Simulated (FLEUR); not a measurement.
# Magnetic state of Ni3Pt from several starts

A self-consistent run ends on one state, which hangs on the start. Several orders of Ni3Pt are started in FLEUR and their energies compared.

Program: FLEUR MaX-R8.1. Level of theory: PBEsol; all-electron FLAPW, Dirac cores, scalar-relativistic bands. Results are calculated unless marked as measured.

### Step 1. Set-up

The structure is cubic, space group Pm-3m (No. 221). The conventional cell has a = 3.625 Å, b = 3.625 Å, c = 3.625 Å, α = 90.00°, β = 90.00°, γ = 90.00°. Nearest to Ni lie 8 Ni at 2.56 Å and 4 Pt at 2.56 Å. Pt has 12 Ni at 2.56 Å nearest. Farther neighbours are not listed.

As a file:

```xyz
4
Lattice="3.6246 0.0000 0.0000 0.0000 3.6246 0.0000 0.0000 0.0000 3.6246" Properties=species:S:1:pos:R:3 pbc="T T T"
Ni    1.8123    0.0000    1.8123
Ni    0.0000    1.8123    1.8123
Ni    1.8123    1.8123    0.0000
Pt    0.0000    0.0000    0.0000
```

The cell comes from a database of computed structures and need not be the stable phase.

### Step 2. Run 1 (ferro +++)

The parallel start comes first: it shows whether parallel moments hold.

inpgen writes inp.xml from crystal.txt; cutoffs, mixing, functional, smearing and local orbitals are then set in the file. The k list default-1 (kpts.xml, not shown) is a Γ-centred 8×8×8 mesh; where the ranks do not divide the number of points, some are split in two of half the weight.

The input, inp.xml:

```
<?xml version="1.0" encoding="UTF-8" standalone="no"?>
<fleurInput fleurInputVersion="0.39">
   <comment>
      Ni3Pt
   </comment>
   <calculationSetup>
      <cutoffs Kmax="3.6" Gmax="10.8" GmaxXC="10.8" numbands="0"/>
      <scfLoop itmax="90" minDistance="0.00002" maxIterBroyd="15" imix="Anderson" alpha="0.05" precondParam="0.0" spinf="2.0" sdNocoIR="T"/>
      <coreElectrons ctail="T" frcor="F" kcrel="0" coretail_lmax="0"/>
      <xcFunctional name="PBEs" relativisticCorrections="F"/>
      <magnetism jspins="2"/>
      <soc l_soc="F" theta="0.0" phi="0.0" spav="F"/>
      <expertModes spex="0" secvar="F"/>
      <geometryOptimization l_f="F" forcealpha="1.0" forcemix="BFGS" epsdisp="0.00001" epsforce="0.00001"/>
      <ldaU l_linMix="F" mixParam="0.05" spinf="1.0"/>
   </calculationSetup>
   <cell>
      <bzIntegration valenceElectrons="70.0" mode="hist" fermiSmearingEnergy="0.00293995">
         <kPointListSelection listName="default-1"/>
         <xi:include xmlns:xi="http://www.w3.org/2001/XInclude" href="kpts.xml"> </xi:include>
      </bzIntegration>
      <xi:include xmlns:xi="http://www.w3.org/2001/XInclude" href="sym.xml"> </xi:include>
      <bulkLattice scale="1.0">
         <bravaisMatrix>
            <row-1>    6.8494385534205611     0.0000000000000000     0.0000000000000000</row-1>
            <row-2>    0.0000000000000000     6.8494385534205611     0.0000000000000000</row-2>
            <row-3>    0.0000000000000000     0.0000000000000000     6.8494385534205611</row-3>
         </bravaisMatrix>
      </bulkLattice>
   </cell>
   <atomSpecies>
      <species name="Nickel (Ni1.000" element="Ni" atomicNumber="28">
         <mtSphere radius="2.36" gridPoints="781" logIncrement="0.016"/>
         <atomicCutoffs lmax="8" lnonsphr="6"/>
         <electronConfig flipSpins="F">
            <coreConfig>(1s1/2) (2s1/2) (2p1/2) (2p3/2)</coreConfig>
            <valenceConfig>(3s1/2) (3p1/2) (3p3/2) (4s1/2) (3d3/2) (3d5/2)</valenceConfig>
            <stateOccupation state="(3d3/2)" spinUp="1.6" spinDown="1.6"/>
            <stateOccupation state="(3d5/2)" spinUp="2.9" spinDown="1.9"/>
         </electronConfig>
         <energyParameters s="4" p="4" d="3" f="4"/>
         <lo type="SCLO" l="0" n="3" eDeriv="0"/>
         <lo type="SCLO" l="1" n="3" eDeriv="0"/>
      </species>
      <species name="Platinum (Pt)" element="Pt" atomicNumber="78">
         <mtSphere radius="2.36" gridPoints="781" logIncrement="0.017"/>
         <atomicCutoffs lmax="8" lnonsphr="6"/>
         <electronConfig flipSpins="F">
            <coreConfig>(1s1/2) (2s1/2) (2p1/2) (2p3/2) (3s1/2) (3p1/2) (3p3/2) (4s1/2) (3d3/2) (3d5/2) (4p1/2) (4p3/2) (5s1/2) (4d3/2) (4d5/2) (4f5/2) (4f7/2)</coreConfig>
            <valenceConfig>(5p1/2) (5p3/2) (6s1/2) (5d3/2) (5d5/2)</valenceConfig>
            <stateOccupation state="(6s1/2)" spinUp="0.500000" spinDown="0.500000"/>
            <stateOccupation state="(5d3/2)" spinUp="1.800000" spinDown="1.800000"/>
            <stateOccupation state="(5d5/2)" spinUp="2.700000" spinDown="2.700000"/>
         </electronConfig>
         <energyParameters s="6" p="6" d="5" f="5"/>
         <lo type="SCLO" l="1" n="5" eDeriv="0"/>
      </species>
   </atomSpecies>
   <atomGroups>
      <atomGroup species="Nickel (Ni1.000">
         <relPos label="                   1">1.000/2.000 .0000000000 1.000/2.000</relPos>
         <relPos label="                   2">.0000000000 1.000/2.000 1.000/2.000</relPos>
         <relPos label="                   3">1.000/2.000 1.000/2.000 .0000000000</relPos>
         <force calculate="T" relaxXYZ="TTT"/>
      </atomGroup>
      <atomGroup species="Platinum (Pt)">
         <relPos label="                   4">.0000000000 .0000000000 .0000000000</relPos>
         <force calculate="T" relaxXYZ="TTT"/>
      </atomGroup>
   </atomGroups>
   <output dos="F" band="F" slice="F">
      <bandDOS minEnergy="-.5*Htr" maxEnergy="0.5*Htr" sigma="0.015" storeEVData="T"/>
      <plotting iplot="0" polar="F">
         <plot TwoD="T" vec1="  1.0  0.0  0.0" vec2="  0.0  1.0  0.0" vec3="  0.0  0.0  1.0" zero="  0.0  0.0  0.0" file="plot"/>
      </plotting>
      <moessbauerParams electricFieldGradient="F" isomerShift="F" coreHyperfine="F" valenceHyperfine="F"/>
   </output>
</fleurInput>
```

The input, crystal.txt:

```
Ni3Pt
&input film=F cartesian=F /
3.62456679000  0.00000000000  0.00000000000
0.00000000000  3.62456679000  0.00000000000
0.00000000000  0.00000000000  3.62456679000
1.8897261246
1.0 1.0 1.0

4
28 0.50000000000  0.00000000000  0.50000000000 : 1.000
28 0.00000000000  0.50000000000  0.50000000000 : 1.000
28 0.50000000000  0.50000000000  0.00000000000 : 1.000
78 0.00000000000  0.00000000000  0.00000000000

&kpt div1=8 div2=8 div3=8 gamma=T /
```

On the command line:

```console
> OMP_NUM_THREADS=1 inpgen -f crystal.txt > inpgen.log  # inp.xml is then edited as shown
> OMP_NUM_THREADS=1 mpirun -n 4 fleur_MPI > fleur.log
```

What it wrote:

```text
Welcome to FLEUR        (www.flapw.de)
      MaX-Release 8.1          (www.max-centre.eu)

 ========== k-point set info ==========
 Selected k-point list: default-1
 k-point list type: mesh
 0 x 0 x 0
 Number of k points: 36

 ------------Calculation Setup---------------------------
 Number of MPI-tasks      :            4
 Number of PE/node        :            4
 Number of OMP-threads    :            1
 k-points in parallel     :            4
 pe's per k-point         :            1
 No of k-point loops      :            9
 Eigenvalue solver        :       lapack
 Number of basis functions:          304
 Approximate size of matrices (H+S) per k-point:         0.001 GB
 --------------------------------------------------------
 Iteration:     1   Distance:      41.05244110 me/bohr^3
 Iteration:     2   Distance:      19.90648359 me/bohr^3
 Iteration:     3   Distance:      11.70307816 me/bohr^3
 Iteration:     4   Distance:       9.01512328 me/bohr^3
 Iteration:     5   Distance:       5.28757027 me/bohr^3
 Iteration:     6   Distance:       3.29523796 me/bohr^3
 Iteration:     7   Distance:       1.59591026 me/bohr^3
 Iteration:     8   Distance:       1.69960926 me/bohr^3
 Iteration:     9   Distance:       0.63900258 me/bohr^3
 Iteration:    10   Distance:       0.54683393 me/bohr^3
 Iteration:    11   Distance:       0.25609151 me/bohr^3
 Iteration:    12   Distance:       0.23056961 me/bohr^3
 Iteration:    13   Distance:       0.17431734 me/bohr^3
 Iteration:    14   Distance:       0.10517299 me/bohr^3
 Iteration:    15   Distance:       0.10296657 me/bohr^3
 Iteration:    16   Distance:       0.08754642 me/bohr^3
 Iteration:    17   Distance:       0.06253291 me/bohr^3
 Iteration:    18   Distance:       0.03212253 me/bohr^3
 Iteration:    19   Distance:       0.01388638 me/bohr^3
 Iteration:    20   Distance:       0.01514587 me/bohr^3
 Iteration:    21   Distance:       0.00403183 me/bohr^3
 Iteration:    22   Distance:       0.00300495 me/bohr^3
 Iteration:    23   Distance:       0.00123897 me/bohr^3
 Iteration:    24   Distance:       0.00043394 me/bohr^3
 Iteration:    25   Distance:       0.00072079 me/bohr^3
 Iteration:    26   Distance:       0.00014025 me/bohr^3
 Iteration:    27   Distance:       0.00002016 me/bohr^3
 Iteration:    28   Distance:       0.00002489 me/bohr^3
 Iteration:    29   Distance:       0.00000558 me/bohr^3

 ********************************************************************
 Run finished successfully
 Stop message:
   all done
 ********************************************************************

--- out.xml (last complete iteration) ---
<iteration numberForCurrentRun="   29" overallNumber="   29">
         [... left out ...]
         <bandgap value="0.0096263701" units="eV"/>
         <sumValenceSingleParticleEnergies value="-53.6610732977" units="Htr"/>
         <FermiEnergy value="0.3790849308" units="Htr"/>
         <valenceDensity>
            <mtCharges spin="1">
               <mtCharge atomType="1" total="8.9860498" s="1.2300720" p="3.2283522" d="4.5003994" f="0.0201511"/>
               <mtCharge atomType="2" total="7.2097907" s="0.2388341" p="3.1407803" d="3.8047310" f="0.0200717"/>
            </mtCharges>
            <mtCharges spin="2">
               <mtCharge atomType="1" total="8.3177500" s="1.2328287" p="3.2419187" d="3.8157591" f="0.0204282"/>
               <mtCharge atomType="2" total="6.8838299" s="0.2418799" p="3.1539832" d="3.4617009" f="0.0209994"/>
            </mtCharges>
            <spinDependentCharge spin="1" total="36.1272173" interstitial="1.9592773" mtSpheres="34.1679400"/>
            <spinDependentCharge spin="2" total="33.8727827" interstitial="2.0357027" mtSpheres="31.8370800"/>
            <totalCharge value="70.0000000000"/>
         </valenceDensity>
         [... left out ...]
         <allElectronCharges>
            <spinDependentCharge spin="1" total="82.1272173" interstitial="1.9602751" mtSpheres="80.1669421"/>
            <spinDependentCharge spin="2" total="79.8727827" interstitial="2.0367000" mtSpheres="77.8360827"/>
            <totalCharge value="161.9999999863"/>
         </allElectronCharges>
         <magneticMomentsInMTSpheres units="muBohr">
            <globalMagMoment atomType="1" vec="0.00000   0.00000   0.66830"/>
            <localMagMoment atomType="1" vec="0.00000   0.00000   0.66830"/>
            <globalMagMoment atomType="2" vec="0.00000   0.00000   0.32596"/>
            <localMagMoment atomType="2" vec="0.00000   0.00000   0.32596"/>
         </magneticMomentsInMTSpheres>
         <moessbauerParams unitsHFF="kG" unitsIS="e/bohr^3" unitsEFG="Htr/bohr^2">
         </moessbauerParams>
         <totalEnergy value="   -23000.2539440283" units="Htr">
            <sumOfEigenvalues value="   -13937.8723461043">
               <coreElectrons value="-13884.2112728066"/>
               <valenceElectrons value="-53.6610732977"/>
            </sumOfEigenvalues>
            <densityCoulombPotentialIntegral value="-38962.6843876428"/>
            <densityEffectivePotentialIntegral value="-39671.4482584674"/>
            <chargeDenXCDenIntegral value="-539.0114822359"/>
            <FockExchangeEnergyValence value="0.0000000000"/>
            <FockExchangeEnergyCore value="0.0000000000"/>
            <atomTypeDependentContributions atomType="1">
               <electronNucleiInteractionDifferentMTs value="5475.7928238597"/>
               <MadelungTerm value="-28.8439849950"/>
            </atomTypeDependentContributions>
            <atomTypeDependentContributions atomType="2">
               <electronNucleiInteractionDifferentMTs value="23164.7879684381"/>
               <MadelungTerm value="-44.0514030413"/>
            </atomTypeDependentContributions>
            <tkbTimesEntropy value="0.0050202899"/>
            <freeEnergy value="-23000.2589643182"/>
            <extrapolationTo0K value="-23000.2564541732"/>
         </totalEnergy>
         <densityConvergence units="me/bohr^3">
            <chargeDensity spin="1" distance="0.0000026980"/>
            <chargeDensity spin="2" distance="0.0000032518"/>
            <overallChargeDensity distance="0.0000021382"/>
            <spinDensity distance="0.0000055798"/>
         </densityConvergence>
      </iteration>
```

It took 29 s on 4 MPI ranks of Intel Xeon Platinum 8488C (Sapphire Rapids), shared host; peak memory 0.24 GiB; 1.9 min of CPU time.

Spin moment in the muffin-tin sphere by atom:

```csv
atom,spin moment in the muffin-tin sphere (μB)
Ni1,0.668
Ni2,0.668
Ni3,0.668
Pt4,0.326
```

Numbers from this step:

```yaml
free_energy: -625868.9304 eV
program_s_band_gap_on_this_mesh_in_a_metal_only_a_level_spacing: 0.009626 eV
magnetization: 2.254 μB
final_state: ferromagnetic
```

After 29 cycles the largest moment stands at 0.668 μB.

### Step 3. Start 2: antiferro q=(0,0,1/2) +-+-+-

Reversing part of the moments tests the sign of the couplings between them.

The cell is doubled to 8 atoms to hold this order. The mesh is halved along the doubled vector, so that both cells sample the same points. The k list default-1 (kpts.xml, not shown) is a Γ-centred 8×8×4 mesh.

inp.xml, as its differences from that of step 2:

```diff
@@ -17,3 +17,3 @@
    <cell>
-      <bzIntegration valenceElectrons="70.0" mode="hist" fermiSmearingEnergy="0.00293995">
+      <bzIntegration valenceElectrons="140.0" mode="hist" fermiSmearingEnergy="0.00293995">
          <kPointListSelection listName="default-1"/>
@@ -26,3 +26,3 @@
             <row-2>    0.0000000000000000     6.8494385534205611     0.0000000000000000</row-2>
-            <row-3>    0.0000000000000000     0.0000000000000000     6.8494385534205611</row-3>
+            <row-3>    0.0000000000000000     0.0000000000000000    13.6988771068411221</row-3>
          </bravaisMatrix>
@@ -39,2 +39,15 @@
             <stateOccupation state="(3d5/2)" spinUp="2.9" spinDown="1.9"/>
+         </electronConfig>
+         <energyParameters s="4" p="4" d="3" f="4"/>
+         <lo type="SCLO" l="0" n="3" eDeriv="0"/>
+         <lo type="SCLO" l="1" n="3" eDeriv="0"/>
+      </species>
+      <species name="Nickel (Ni-1.000" element="Ni" atomicNumber="28">
+         <mtSphere radius="2.36" gridPoints="781" logIncrement="0.016"/>
+         <atomicCutoffs lmax="8" lnonsphr="6"/>
+         <electronConfig flipSpins="F">
+            <coreConfig>(1s1/2) (2s1/2) (2p1/2) (2p3/2)</coreConfig>
+            <valenceConfig>(3s1/2) (3p1/2) (3p3/2) (4s1/2) (3d3/2) (3d5/2)</valenceConfig>
+            <stateOccupation state="(3d3/2)" spinUp="1.6" spinDown="1.6"/>
+            <stateOccupation state="(3d5/2)" spinUp="1.9" spinDown="2.9"/>
          </electronConfig>
@@ -60,5 +73,17 @@
       <atomGroup species="Nickel (Ni1.000">
-         <relPos label="                   1">1.000/2.000 .0000000000 1.000/2.000</relPos>
-         <relPos label="                   2">.0000000000 1.000/2.000 1.000/2.000</relPos>
-         <relPos label="                   3">1.000/2.000 1.000/2.000 .0000000000</relPos>
+         <relPos label="                   1">1.000/2.000 .0000000000 1.000/4.000</relPos>
+         <relPos label="                   3">.0000000000 1.000/2.000 1.000/4.000</relPos>
+         <force calculate="T" relaxXYZ="TTT"/>
+      </atomGroup>
+      <atomGroup species="Nickel (Ni-1.000">
+         <relPos label="                   2">1.000/2.000 .0000000000 -1.000/4.000</relPos>
+         <relPos label="                   4">.0000000000 1.000/2.000 -1.000/4.000</relPos>
+         <force calculate="T" relaxXYZ="TTT"/>
+      </atomGroup>
+      <atomGroup species="Nickel (Ni1.000">
+         <relPos label="                   5">1.000/2.000 1.000/2.000 .0000000000</relPos>
+         <force calculate="T" relaxXYZ="TTT"/>
+      </atomGroup>
+      <atomGroup species="Nickel (Ni-1.000">
+         <relPos label="                   6">1.000/2.000 1.000/2.000 1.000/2.000</relPos>
          <force calculate="T" relaxXYZ="TTT"/>
@@ -66,3 +91,7 @@
       <atomGroup species="Platinum (Pt)">
-         <relPos label="                   4">.0000000000 .0000000000 .0000000000</relPos>
+         <relPos label="                   7">.0000000000 .0000000000 .0000000000</relPos>
+         <force calculate="T" relaxXYZ="TTT"/>
+      </atomGroup>
+      <atomGroup species="Platinum (Pt)">
+         <relPos label="                   8">.0000000000 .0000000000 1.000/2.000</relPos>
          <force calculate="T" relaxXYZ="TTT"/>
```

The input, crystal.txt:

```
Ni3Pt
&input film=F cartesian=F /
3.62456679000  0.00000000000  0.00000000000
0.00000000000  3.62456679000  0.00000000000
0.00000000000  0.00000000000  7.24913358000
1.8897261246
1.0 1.0 1.0

8
28 0.50000000000  0.00000000000  0.25000000000 : 1.000
28 0.50000000000  0.00000000000  0.75000000000 : -1.000
28 0.00000000000  0.50000000000  0.25000000000 : 1.000
28 0.00000000000  0.50000000000  0.75000000000 : -1.000
28 0.50000000000  0.50000000000  0.00000000000 : 1.000
28 0.50000000000  0.50000000000  0.50000000000 : -1.000
78 0.00000000000  0.00000000000  0.00000000000
78 0.00000000000  0.00000000000  0.50000000000

&kpt div1=8 div2=8 div3=4 gamma=T /
```

What it wrote:

```text
[banner, memory and clock lines left out]
Welcome to FLEUR        (www.flapw.de)
      MaX-Release 8.1          (www.max-centre.eu)

 ========== k-point set info ==========
 Selected k-point list: default-1
 k-point list type: mesh
 0 x 0 x 0
 Number of k points: 48

 [... set-up left out ...]
 Iteration:     1   Distance:      41.48425541 me/bohr^3
 Iteration:     2   Distance:      20.11843382 me/bohr^3
 Iteration:     3   Distance:      12.23788773 me/bohr^3
 Iteration:     4   Distance:       9.24048865 me/bohr^3
 Iteration:     5   Distance:       6.55704149 me/bohr^3
 Iteration:     6   Distance:       5.71305426 me/bohr^3
 Iteration:     7   Distance:       4.64257337 me/bohr^3
 Iteration:     8   Distance:       3.67694031 me/bohr^3
[... lines left out ...]
[... 70 iterations left out ...]
[... lines left out ...]
 Iteration:    85   Distance:       0.03695670 me/bohr^3
 Iteration:    86   Distance:       0.03738527 me/bohr^3
 Iteration:    87   Distance:       0.03736262 me/bohr^3
 Iteration:    88   Distance:       0.03736560 me/bohr^3
 Iteration:    89   Distance:       0.03731656 me/bohr^3
 Iteration:    90   Distance:       0.03716469 me/bohr^3

 ********************************************************************
 Run finished successfully
 Stop message:
   all done
 ********************************************************************

--- out.xml (last complete iteration) ---
<iteration numberForCurrentRun="   90" overallNumber="   90">
         [... left out ...]
         <bandgap value="0.0000000000" units="eV"/>
         <sumValenceSingleParticleEnergies value="-107.1850004863" units="Htr"/>
         <FermiEnergy value="0.3753995437" units="Htr"/>
         [... left out ...]
         <magneticMomentsInMTSpheres units="muBohr">
            <globalMagMoment atomType="1" vec="0.00000   0.00000   0.04787"/>
            <globalMagMoment atomType="2" vec="0.00000   0.00000  -0.04978"/>
            <globalMagMoment atomType="3" vec="0.00000   0.00000  -0.00156"/>
            <globalMagMoment atomType="4" vec="0.00000   0.00000  -0.00038"/>
            <globalMagMoment atomType="5" vec="0.00000   0.00000  -0.00049"/>
            <globalMagMoment atomType="6" vec="0.00000   0.00000  -0.00035"/>
         </magneticMomentsInMTSpheres>
         [... left out ...]
         <totalEnergy value="   -46000.4964540362" units="Htr">
            <sumOfEigenvalues value="   -27876.2132086335">
               <coreElectrons value="-27769.0282081472"/>
               <valenceElectrons value="-107.1850004863"/>
            </sumOfEigenvalues>
         [... left out ...]
            <freeEnergy value="-46000.5116731807"/>
            <extrapolationTo0K value="-46000.5040636084"/>
         </totalEnergy>
         <densityConvergence units="me/bohr^3">
            <chargeDensity spin="1" distance="0.0191680720"/>
            <chargeDensity spin="2" distance="0.0181417490"/>
            <overallChargeDensity distance="0.0034441623"/>
            <spinDensity distance="0.0371646851"/>
         </densityConvergence>
      </iteration>
```

Run time: 9.6 min. Hardware: 4 MPI ranks; peak memory 0.52 GiB.

The run stopped without converging, so none of its numbers is a property of the system.

After 90 cycles the density distance stands at 0.037 me/bohr³, above the threshold of 2e-05.

[end of part 1 of 2]

[Logs and program files are shortened in this print: banners, set-up blocks, solver, clock and traceback lines can be left out without a mark of their own.]

[Logs are printed without paths, hosts, clocks, repeated set-up lines and the standing remarks that a program may print on its own settings, such as how far it seeks lower states.]

[Hosts, paths, dates, database ids (printed as entryN), source tags and the programs' standing remarks are cut or masked in the printed files.]

[Where a cell is said to come from a database of computed structures, the database is the Materials Project.]
